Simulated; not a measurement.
# PtSe2 (model cell, started as fluorite): following an unstable mode

Which phase does PtSe2 (model cell, started as fluorite) fall into along its unstable mode, and how much energy does it gain?

Method: DFT PBEsol, scalar-relativistic, plane waves, PAW.

The structure was built from a prototype and need not be the compound's stable phase.

## (1) The starting structure

Symmetry: Fm-3m, No. 225, cubic system. The conventional cell has a = 6.198 Å, b = 6.198 Å, c = 6.198 Å, α = 90.00°, β = 90.00°, γ = 90.00°. Pt has 8 Se at 2.68 Å nearest. Se has 4 Pt at 2.68 Å nearest. Farther neighbours and most contacts between anions are not listed.

## (2) The dispersion

The cell comes from relaxations at this level that are not shown. Stability and thermal properties need the whole zone. Linear response on a 4×4×4 q mesh gives force constants as far as a supercell of that size would.

input.yaml

```yaml
crystal:
  lattice:
    - [0.0, 3.0991644051, 3.0991644051]
    - [3.0991644051, 0.0, 3.0991644051]
    - [3.0991644051, 3.0991644051, 0.0]
  atoms:
    - { symbol: Pt, position: [0.0, 0.0, 0.0] }
    - { symbol: Se, position: [0.25, 0.25, 0.25] }
    - { symbol: Se, position: [0.75, 0.75, 0.75] }
kpoints:
  mp_grid: { grid: [12, 12, 12] }
hamiltonian:
  xc: pbesol
scf:
  occupations: { method: methfessel_paxton, width: 0.2 }
output:
  eigenvalues: true
phonons:
  method: dfpt
  qmesh: [4, 4, 4]
  temperatures: { t_max: 1000, t_step: 50 }
  qpath:
    path:
      - [[0.0, 0.0, 0.0], [0.5, 0.0, 0.5], [0.625, 0.25, 0.625]]
      - [[0.375, 0.375, 0.75], [0.0, 0.0, 0.0], [0.5, 0.5, 0.5], [0.5, 0.25, 0.75], [0.5, 0.0, 0.5]]
    npoints: 10
```

Command:

```
$ dft run input.yaml --threads 4 --pin off --max-ram 7168MiB --backend cpu --events-out ev --progress --plain --runs-dir out
```

Numbers of over 12 decimals in the logs are rounded to 6 here.

Output:

```text
Warning: phonons: the dynamical matrix that this run interpolates holds no multipole term above the dipole-dipole one, and a site of this crystal is no centre of inversion, so its interpolated transverse optical and acoustic branches and sound speeds can stay off near Gamma, and the density of states and the thermodynamics with them. What a run solves at a wave vector of phonons.qpoints, Gamma apart, where the deck admits one, is free of this, and under fd what a larger phonons.supercell samples
Engine: dft, aarch64-unknown-linux-gnu
Pseudopotentials: kind: paw
Pseudopotential: Pt, paw, valence charge 18, recommended cutoff 420 eV (normal), Pt.paw
Pseudopotential: Se, paw, valence charge 16, recommended cutoff 420 eV (normal), Se.paw
Functional definition: PBEsol
  exchange = pbesol_x
  correlation = pbesol_c
Crystal: 3 atoms, lattice volume = 59.534 Å³
Basis set: ecut = 420 eV, 1211 PW (Γ), exchange–correlation on 60×60×60 points (8 copies of the dense FFT grid, shifted against one another)
Bands: 30, of which v1, the nominal top of the filled ones, is band 25 counted from 1 (24 counted from 0)
Symmetry: 48 space group operations
k-points: 72 of 1728
Non-local potential: Pt, projectors of the file, l = 0: 3, l = 1: 2, l = 2: 2, l = 3: 1
Non-local potential: Se, projectors of the file, l = 0: 2, l = 1: 2, l = 2: 3, l = 3: 1
PAW form: soft (Blöchl's): semilocal exchange-correlation on the pseudo side does not see the compensation charge
PAW frozen core: Pt, regenerated for the run's functional, and the local potential with it (the file was generated under x = pbe(κ = 0.804, μ = 0.219515), c = pbe(β = 0.066725))
PAW frozen core: Se, regenerated for the run's functional, and the local potential with it (the file was generated under x = pbe(κ = 0.804, μ = 0.219515), c = pbe(β = 0.066725))
PAW one-centre angular grid: Pt, 590 points (default); XC on 64 Gauss nodes
PAW one-centre angular grid: Se, 590 points (default); XC on 64 Gauss nodes
Initial density: superposition of atomic densities (neutral atoms: chi_scale 0, normalization atom), corrected by the library's trained network
Initial wavefunctions: pseudopotential atomic-orbital guess
Functional: x = pbesol(κ = 0.804, μ = 0.123457), c = pbesol(β = 0.046)
SCF iter   1: F=—  HF=-23232.072215 eV  |F-HF|=—  |Δ(HF+E_count)|=         —  Δρ=7.35e-3  dr2=3.04e-2  ethr=1.77e-3  ⟨swp⟩=5.0  Hψ=7949  notcnv=0
preconditioner: auto → LDOS  [metal: Δε(μ)=0.008 eV  Ē_g=9.479 eV  σ=0.200 eV  W_gap=0.03  n_scr=14 (ndim 8)  ℏωp=22.6 eV  f_vac=0.066  D(μ)=4.13/eV (n_scr^D=58)  β→1.0]
SCF iter   2: F=—  HF=-23232.066018 eV  |F-HF|=—  |Δ(HF+E_count)|=   6.20e-3  S|Δr|=    0.00e0  Δρ=2.28e-3  dr2=3.97e-3  ethr=6.09e-5  ⟨swp⟩=2.6  Hψ=4558  notcnv=0  defer=3
SCF iter   3: F=—  HF=-23232.064910 eV  |F-HF|=—  |Δ(HF+E_count)|=   1.11e-3  S|Δr|=    0.00e0  Δρ=1.14e-3  dr2=1.16e-3  ethr=7.93e-6  ⟨swp⟩=2.0  Hψ=3904  notcnv=0  defer=3
SCF iter   4: F=—  HF=-23232.064590 eV  |F-HF|=—  |Δ(HF+E_count)|=   3.20e-4  S|Δr|=    0.00e0  Δρ=8.22e-4  dr2=5.08e-4  ethr=2.32e-6  ⟨swp⟩=2.1  Hψ=3151  notcnv=0  defer=3
SCF iter   5: F=—  HF=-23232.064503 eV  |F-HF|=—  |Δ(HF+E_count)|=   8.68e-5  S|Δr|=    0.00e0  Δρ=2.40e-4  dr2=5.08e-5  ethr=1.02e-6  ⟨swp⟩=2.1  Hψ=2545  notcnv=0  defer=3
SCF iter   6: F=—  HF=-23232.064497 eV  |F-HF|=—  |Δ(HF+E_count)|=   5.79e-6  S|Δr|=    0.00e0  Δρ=7.34e-5  dr2=4.85e-6  ethr=1.02e-7  ⟨swp⟩=1.3  Hψ=2195  notcnv=0  defer=3
SCF iter   7: F=—  HF=-23232.064497 eV  |F-HF|=—  |Δ(HF+E_count)|=   1.71e-7  S|Δr|=    0.00e0  Δρ=9.45e-6  dr2=7.40e-8  ethr=9.70e-9  ⟨swp⟩=2.2  Hψ=2566  notcnv=0  defer=3
SCF iter   8: F=—  HF=-23232.064497 eV  |F-HF|=—  |Δ(HF+E_count)|=   1.40e-8  S|Δr|=    0.00e0  Δρ=6.32e-7  dr2=1.64e-10  ethr=1.48e-10  ⟨swp⟩=2.0  Hψ=2795  notcnv=0  defer=3
SCF iter   9: F=-23232.064497 eV  HF=-23232.064497 eV  |F-HF|=1.46e-11  |Δ(HF+E_count)|=  1.24e-10  S|Δr|=    0.00e0  Δρ=6.45e-8  dr2=1.06e-12  ethr=1.00e-12  ⟨swp⟩=4.1  Hψ=11246  notcnv=0
SCF 1 converged in 9 iterations: F = -23232.064497 eV  dr2 = 1.06e-12
  greatest PAW one-centre occupation: 1.000 electrons in one spin orbital (limit 2), on the Se atom at site 2 (counted from 0), in its partial waves of l = 2
Initial density: read from a saved state, or passed on in memory by an earlier SCF of this step, an earlier step, the calling program or the single point that the run made first
iter 1 solved again at ethr=3.87e-8 eV; its pass at ethr=3.10e-3 eV (dr2=1.93e-5 eV) is discarded
SCF iter   1: F=—  HF=-23232.064498 eV  |F-HF|=—  |Δ(HF+E_count)|=         —  Δρ=3.89e-7  dr2=1.25e-10  ethr=3.87e-8  ⟨swp⟩=3.9  Hψ=13494  notcnv=0
eigensolver tolerance schedule: the retry pair's looser diagonalisation over-reported the residual by 155075.99 of it (diagonalisation noise at an unbounded share of the residual, at the tolerance the schedule requests for it); recorded, not acted on — ethr = c·dr2/N_el stays at c = 1.0e-1
preconditioner: auto → LDOS  [metal: Δε(μ)=0.020 eV  Ē_g=9.494 eV  σ=0.200 eV  W_gap=0.09  n_scr=14 (ndim 8)  ℏωp=22.6 eV  f_vac=0.059  D(μ)=4.17/eV (n_scr^D=58)  β→1.0]
SCF iter   2: F=—  HF=-23232.064497 eV  |F-HF|=—  |Δ(HF+E_count)|=   8.99e-7  S|Δr|=    0.00e0  Δρ=4.04e-7  dr2=1.04e-10  ethr=1.00e-12  ⟨swp⟩=3.7  Hψ=5932  notcnv=0
SCF iter   3: F=—  HF=-23232.064497 eV  |F-HF|=—  |Δ(HF+E_count)|=  1.46e-11  S|Δr|=    0.00e0  Δρ=1.70e-7  dr2=2.31e-11  ethr=1.00e-12  ⟨swp⟩=1.0  Hψ=2160  notcnv=0
SCF iter   4: F=-23232.064497 eV  HF=-23232.064497 eV  |F-HF|=7.28e-12  |Δ(HF+E_count)|=  7.28e-12  S|Δr|=    0.00e0  Δρ=1.08e-7  dr2=9.84e-12  ethr=1.00e-12  ⟨swp⟩=2.7  Hψ=4824  notcnv=0
SCF 2 converged in 4 iterations: F = -23232.064497 eV  dr2 = 9.84e-12
phonons: the bands overlap, so this run is a metal and interpolates without the dipole-dipole term. If the crystal is really an insulator or semiconductor, its LO-TO splitting is missing
NSCF: frozen V_eff on 72 k-points
WARN: eigensolver did not converge (k=29): 1 band(s) unlocked after 20 sweeps at ethr=1.31e-12 eV (storage-precision floor; scheduled 1.00e-12 eV) (lowest unlocked band 29, counted from 0; max residual 2.02e-6 eV among the unlocked bands, 2.02e-6 eV over every band; other slots of this pass that fall short are told together in one closing line; warning suppressed until the next SCF loop or pass starts)
WARN: eigensolver did not converge in 3 slots of this pass, the one above among them; of largest residual over every band (k=36): 1 band(s) unlocked (lowest unlocked band 29, counted from 0; max residual 1.63e-5 eV among the unlocked bands, 1.63e-5 eV over every band); of lowest unlocked band (k=29): band 29
NSCF: frozen V_eff on 163 k-points
DFPT response loops at q = (0, 0, 0) (fractional): preconditioner auto → Kerker (q_TF=auto, 2.650 Å⁻¹) (partly filled bands, converged f_vac=0.059); β = 1.00, the filter's whole step (`scf.mixing.beta` (0.50) is not read by the response loops under this deck's `scf.mixing.preconditioner`; to damp them name `kerker` or `kerker_dos`, under which they read `scf.mixing.beta`, and type it under 1.00, their step now; both keys bind the ground state too); Broyden in place of MSR1
NSCF: frozen V_eff on 1872 k-points
DFPT response loops at q = (0, 0, 0.25) (fractional): mixed as the last ones told, above
NSCF: frozen V_eff on 952 k-points
DFPT response loops at q = (0, 0, -0.5) (fractional): mixed as the last ones told, above
NSCF: frozen V_eff on 1020 k-points
DFPT response loops at q = (0, 0.25, 0.25) (fractional): mixed as the last ones told, above
NSCF: frozen V_eff on 3456 k-points
DFPT response loops at q = (0, 0.25, -0.5) (fractional): mixed as the last ones told, above
phonons.qmesh, q = [0.0000, 0.2500, -0.5000]: its response loops start from zero, take more passes and end by a threshold: the memory limit or budget leaves too little room for the subspace of the ground state's own states beside the solves, or none could be made (phonons.method)
NSCF: frozen V_eff on 1872 k-points
DFPT response loops at q = (0, 0.25, -0.25) (fractional): mixed as the last ones told, above
NSCF: frozen V_eff on 560 k-points
DFPT response loops at q = (0, -0.5, -0.5) (fractional): mixed as the last ones told, above
NSCF: frozen V_eff on 1020 k-points
DFPT response loops at q = (0.25, -0.5, -0.25) (fractional): mixed as the last ones told, above
SCF converged after 9 iterations
Stability not checked: this state was not tested for a lower state beside it, because cold or Methfessel-Paxton smearing, or corrected tetrahedra, fill the levels in a way that the test cannot read (fill_not_monotonic; see scf.lower_state_search)
Free energy (F): -23232.064497 eV
Harris-Foulkes:  -23232.064497 eV  (|F-HF|=1.46e-11)
Internal energy: -23232.063633 eV  (E = F + TS)
E sigma→0 (E₀):  -23232.064281 eV
Entropy (-TS):   -0.000864 eV (-0.288 meV/atom)
Fermi energy:    14.190499 eV
--- Per-component energies (eV) ---
  E_band       = -938.015482
  E_kinetic    = 872.401798
  E_local      = -6394.565796  (includes V_loc(G=0)·N_el)
  E_nonlocal   = -978.062024
  E_hartree    = 2959.503882
  E_xc         = -466.262175
  E_vxc        = -497.560766  (∫ρ·V_xc dr)
  E_paw        = -13053.939391  (= ΣΔE_a)
  E_vpaw       = 140.764482  (= ΣTr[D̂ρ^β])
  E_aug_tail   = -0.000952  (compensation charges beyond the density's cutoff)
  E_ewald      = -6173.442858
  E_core_change = 2.303882  (= ΣΔE_core)
  E_smearing   = -0.000864  (= −TS)
  E_closure    = 0.000000  (closes the sum)
  Σ components = -23232.064497   (vs F -23232.064497, Δ=0.00e0)
--- Band table (eV; the first three rows and the last of 72) ---
  k-point 0: bands = [... 21 lower, 12.7761, 12.7761, 12.7761, 14.2499, 14.2499, 14.2499, 15.8637, 17.1904, ... 1 higher]
  k-point 1: bands = [... 21 lower, 12.1689, 12.6738, 12.6738, 14.0485, 14.2093, 14.2093, 16.2172, 17.4229, ... 1 higher]
  k-point 2: bands = [... 21 lower, 11.0403, 12.3445, 12.3445, 13.5245, 14.1812, 14.1812, 16.7210, 18.0306, ... 1 higher]
  k-point 71: bands = [... 21 lower, 10.3243, 11.0172, 12.5744, 12.5744, 14.2687, 16.0032, 16.9062, 18.9598, ... 1 higher]
--- Phonons (Γ-DFPT): 2 representative perturbations + reference (Σ response iterations 6) ---
  ASR residual: 1.391e-4 → 0.000e0 eV/Å²; symmetrization residual: 8.607e-6 eV/Å²
  ASR residual per site (eV/Å²): 1.39e-4 1.31e-5 1.31e-5
  Γ frequencies (cm⁻¹): -80.14 -80.14 -80.14 0.00 0.00 0.00 28.47 28.47 28.47
--- Phonons (arbitrary-q DFPT): 8 irreducible q on the 4×4×4 mesh ---
  q = [0.0000, 0.0000, 0.0000] (star 1, of the zone-centre solve; hermiticity 8.35e-6, symmetrization 9.08e-12): -80.14 -80.14 -80.14 -0.00 -0.00 -0.00 28.47 28.47 28.47
  q = [0.0000, 0.0000, 0.2500] (star 8, 2 solved perturbations on 936 of 1728 k-point pairs; hermiticity 4.68e-6, symmetrization 7.15e-12): -82.52 -82.52 -39.74 -36.58 -36.58 56.03 56.03 86.48 122.00
  q = [0.0000, 0.0000, -0.5000] (star 4, 2 solved perturbations on 476 of 1728 k-point pairs; hermiticity 8.38e-6, symmetrization 1.75e-11): -82.63 -82.63 -3.04 -3.04 44.93 61.97 61.97 133.34 144.01
  q = [0.0000, 0.2500, 0.2500] (star 6, 4 solved perturbations in 1608 linear systems a pass and spin channel, the states on 510 of 1728 k-point pairs; hermiticity 3.96e-6, symmetrization 4.22e-12): -85.58 -85.58 -36.34 -36.34 -24.17 81.66 102.97 102.97 113.05
  q = [0.0000, 0.2500, -0.5000] (star 24, 4 solved perturbations in 5328 linear systems a pass and spin channel, the states on 1728 of 1728 k-point pairs; hermiticity 1.04e-5, symmetrization 2.06e-12): -79.55 -79.01 -33.16 18.44 52.36 72.01 102.12 108.80 160.76
  q = [0.0000, 0.2500, -0.2500] (star 12, 4 solved perturbations in 2892 linear systems a pass and spin channel, the states on 936 of 1728 k-point pairs; hermiticity 5.56e-6, symmetrization 4.32e-12): -90.04 -66.89 -43.87 26.37 42.18 64.82 83.08 107.97 153.56
  q = [0.0000, -0.5000, -0.5000] (star 3, 4 solved perturbations in 886 linear systems a pass and spin channel, the states on 280 of 1728 k-point pairs; hermiticity 5.67e-6, symmetrization 1.78e-12): -81.44 -81.44 17.43 17.43 23.79 84.46 121.63 121.63 171.43
  q = [0.2500, -0.5000, -0.2500] (star 6, 4 solved perturbations in 1544 linear systems a pass and spin channel, the states on 510 of 1728 k-point pairs; hermiticity 6.53e-6, symmetrization 9.53e-12): -86.16 -1.84 -1.84 1.17 59.40 59.88 59.88 114.22 169.71
  sum rule: each row above includes the acoustic sum rule's correction from the zone centre's row sums; it moved no ω² by more than (0.44 cm⁻¹)²
  mesh force constants: q→R imaginary residual 1.69e-17; ASR residual 1.391e-4 → 0.000e0 eV/Å²; symmetrization residual 1.554e-15 eV/Å²
  interpolated dispersion: 62 rows × 9 modes
  density of states and harmonic sums: on the 20×20×20 q-mesh, interpolated from the force constants of a 4×4×4 supercell (no non-analytic term)
  largest difference from the sums on the solved wave vectors: F 5.41e-3 eV, S 1.24e-5 and C_V 4.24e-6 eV/K
  zero-point energy: 0.028493 eV/cell   skipped modes (ω ≤ 0): 910, of them read as no rigid motion or as one in doubt: 907 (3.462e0 modes/cell left out, lowest -90.92 cm⁻¹)   left out of the sums: 3.85e-1 of the cell's modes: C_V's classical limit lies that fraction below 3 k_B per atom; for a crystal, a wire or a layer, F and S can be off by more, and a phonons.interpolated_qmesh denser along its periods is the remedy for the sampling
```

The job ended after 26 min (4 threads of Arm Neoverse V1, shared host; peak memory 5 GiB).

In the SCF lines HF is the Harris–Foulkes energy and dr2 the Hartree energy of the density residual, in eV; the loop may stop once dr2 is under the threshold and the program's other checks hold. Hψ counts applications of the Hamiltonian.

Numbers from this step:

```
volume per atom                                         : 19.84 Å³
gap on the k-mesh                                       : 0 eV
sum-rule residual before enforcement                    : 1.39e-4 eV/Å²
lowest frequency on the path                            : -90.82 cm⁻¹
point group                                             : m-3m
highest frequency on the path or at a solved wavevector : 171.4 cm⁻¹
highest optical mode at the zone centre (no LO-TO term) : 28.47 cm⁻¹
lowest optical zone-centre mode                         : -80.14 cm⁻¹
lowest mode on the q mesh (acoustic modes at Γ apart)   : -90.04 cm⁻¹
```

Frequencies (cm⁻¹) solved at each irreducible wavevector; negative means imaginary. Frequencies by wavevector, by row:

```
q in reciprocal lattice units  star  mode 1  mode 2  mode 3  mode 4  mode 5  mode 6  mode 7  mode 8  mode 9
                        0 0 0     1   -80.1   -80.1   -80.1       0       0       0    28.5    28.5    28.5
                     0 0 0.25     8   -82.5   -82.5   -39.7   -36.6   -36.6      56      56    86.5     122
                     0 0 -0.5     4   -82.6   -82.6      -3      -3    44.9      62      62   133.3     144
                  0 0.25 0.25     6   -85.6   -85.6   -36.3   -36.3   -24.2    81.7     103     103     113
                  0 0.25 -0.5    24   -79.5     -79   -33.2    18.4    52.4      72   102.1   108.8   160.8
                 0 0.25 -0.25    12     -90   -66.9   -43.9    26.4    42.2    64.8    83.1     108   153.6
                  0 -0.5 -0.5     3   -81.4   -81.4    17.4    17.4    23.8    84.5   121.6   121.6   171.4
              0.25 -0.5 -0.25     6   -86.2    -1.8    -1.8     1.2    59.4    59.9    59.9   114.2   169.7
```

Interpolated from a 4×4×4 q mesh. Phonon branches along the path, in cm⁻¹:

| point | branch 1 | branch 2 | branch 3 | branch 4 | branch 5 | branch 6 | branch 7 | branch 8 | branch 9 |
| --- | --- | --- | --- | --- | --- | --- | --- | --- | --- |
| Γ | -80 | -80 | -80 | 0 | 0 | 0 | 28 | 28 | 28 |
| halfway | -86 | -86 | -36 | -36 | -24 | 82 | 103 | 103 | 113 |
| X | -81 | -81 | 17 | 17 | 24 | 84 | 122 | 122 | 171 |
| halfway | -82 | -81 | -5 | 22 | 42 | 79 | 115 | 118 | 170 |
| U | -82 | -82 | -25 | 34 | 65 | 70 | 101 | 109 | 168 |
| jump to K | -82 | -82 | -25 | 34 | 65 | 70 | 101 | 109 | 168 |
| halfway | -91 | -64 | -46 | -22 | 8 | 32 | 76 | 114 | 127 |
| Γ | -80 | -80 | -80 | 0 | 0 | 0 | 28 | 28 | 28 |
| halfway | -82 | -82 | -40 | -37 | -37 | 56 | 56 | 86 | 122 |
| L | -83 | -83 | -3 | -3 | 45 | 62 | 62 | 133 | 144 |
| halfway | -87 | -68 | 8 | 28 | 53 | 53 | 92 | 110 | 161 |
| W | -86 | -2 | -2 | 1 | 59 | 60 | 60 | 114 | 170 |
| halfway | -85 | -72 | 10 | 19 | 48 | 75 | 103 | 119 | 170 |
| X | -81 | -81 | 17 | 17 | 24 | 84 | 122 | 122 | 171 |

The phonon branches as a text plot (rows in cm⁻¹):

```
    166 |         ***********                         ***********
    155 |        *           **                     **
    144 |                      *               *****
    133 |       *                            *******
    122 |        *******        *           * *     **       ****
    111 |      **      ****    ***         *          ******* *
    100 |      *         ******  *           *
     89 |    **      *     ****   **      * *        ****   **
     79 |   *****   * ***  *   ** ***               *         ***
     68 |   *    ***     **  **  *       * *      **     * ***
     57 |  *     ***    *  *   *  ***      *******************
     46 |  *           *   ****      *  * *     ******        *
     35 | **    *   *    **  ****   *   **     *    **         *
     24 |**          ****           **** *    *    *  ***  ***  *
     13 |           ***        ***   *  *         *   ****   ****
      2 |*                        **  **         *****   ****
     -9 |              *          ****  *       *
    -20 | **   *  **    ***     *   *    *   * *
    -31 |   *** **         **    ***      **  *          * *
    -42 |    ***             ** **          **
    -53 |                      *  **       *            *
    -63 |   *                  **         *           **    **
    -74 | **                ***  *  **  **          **        *
    -85 |********************************************************
         Γ           X  U|K            Γ         L        W     X
```

Symmetry leaves 8 wavevectors to solve. The lowest mode among them, the acoustic zeros apart, lies at q = (0, 0.25, -0.25) and is imaginary, 90.0i cm⁻¹, so the energy falls along it.

(Continued in part 2 of 2.)

[Logs are printed without paths, hosts, clocks, repeated set-up lines and the standing remarks that a program may print on its own settings, such as how far it seeks lower states.]

[Hosts, paths, dates, database ids (printed as entryN), source tags and the programs' standing remarks are cut or masked in the printed files.]
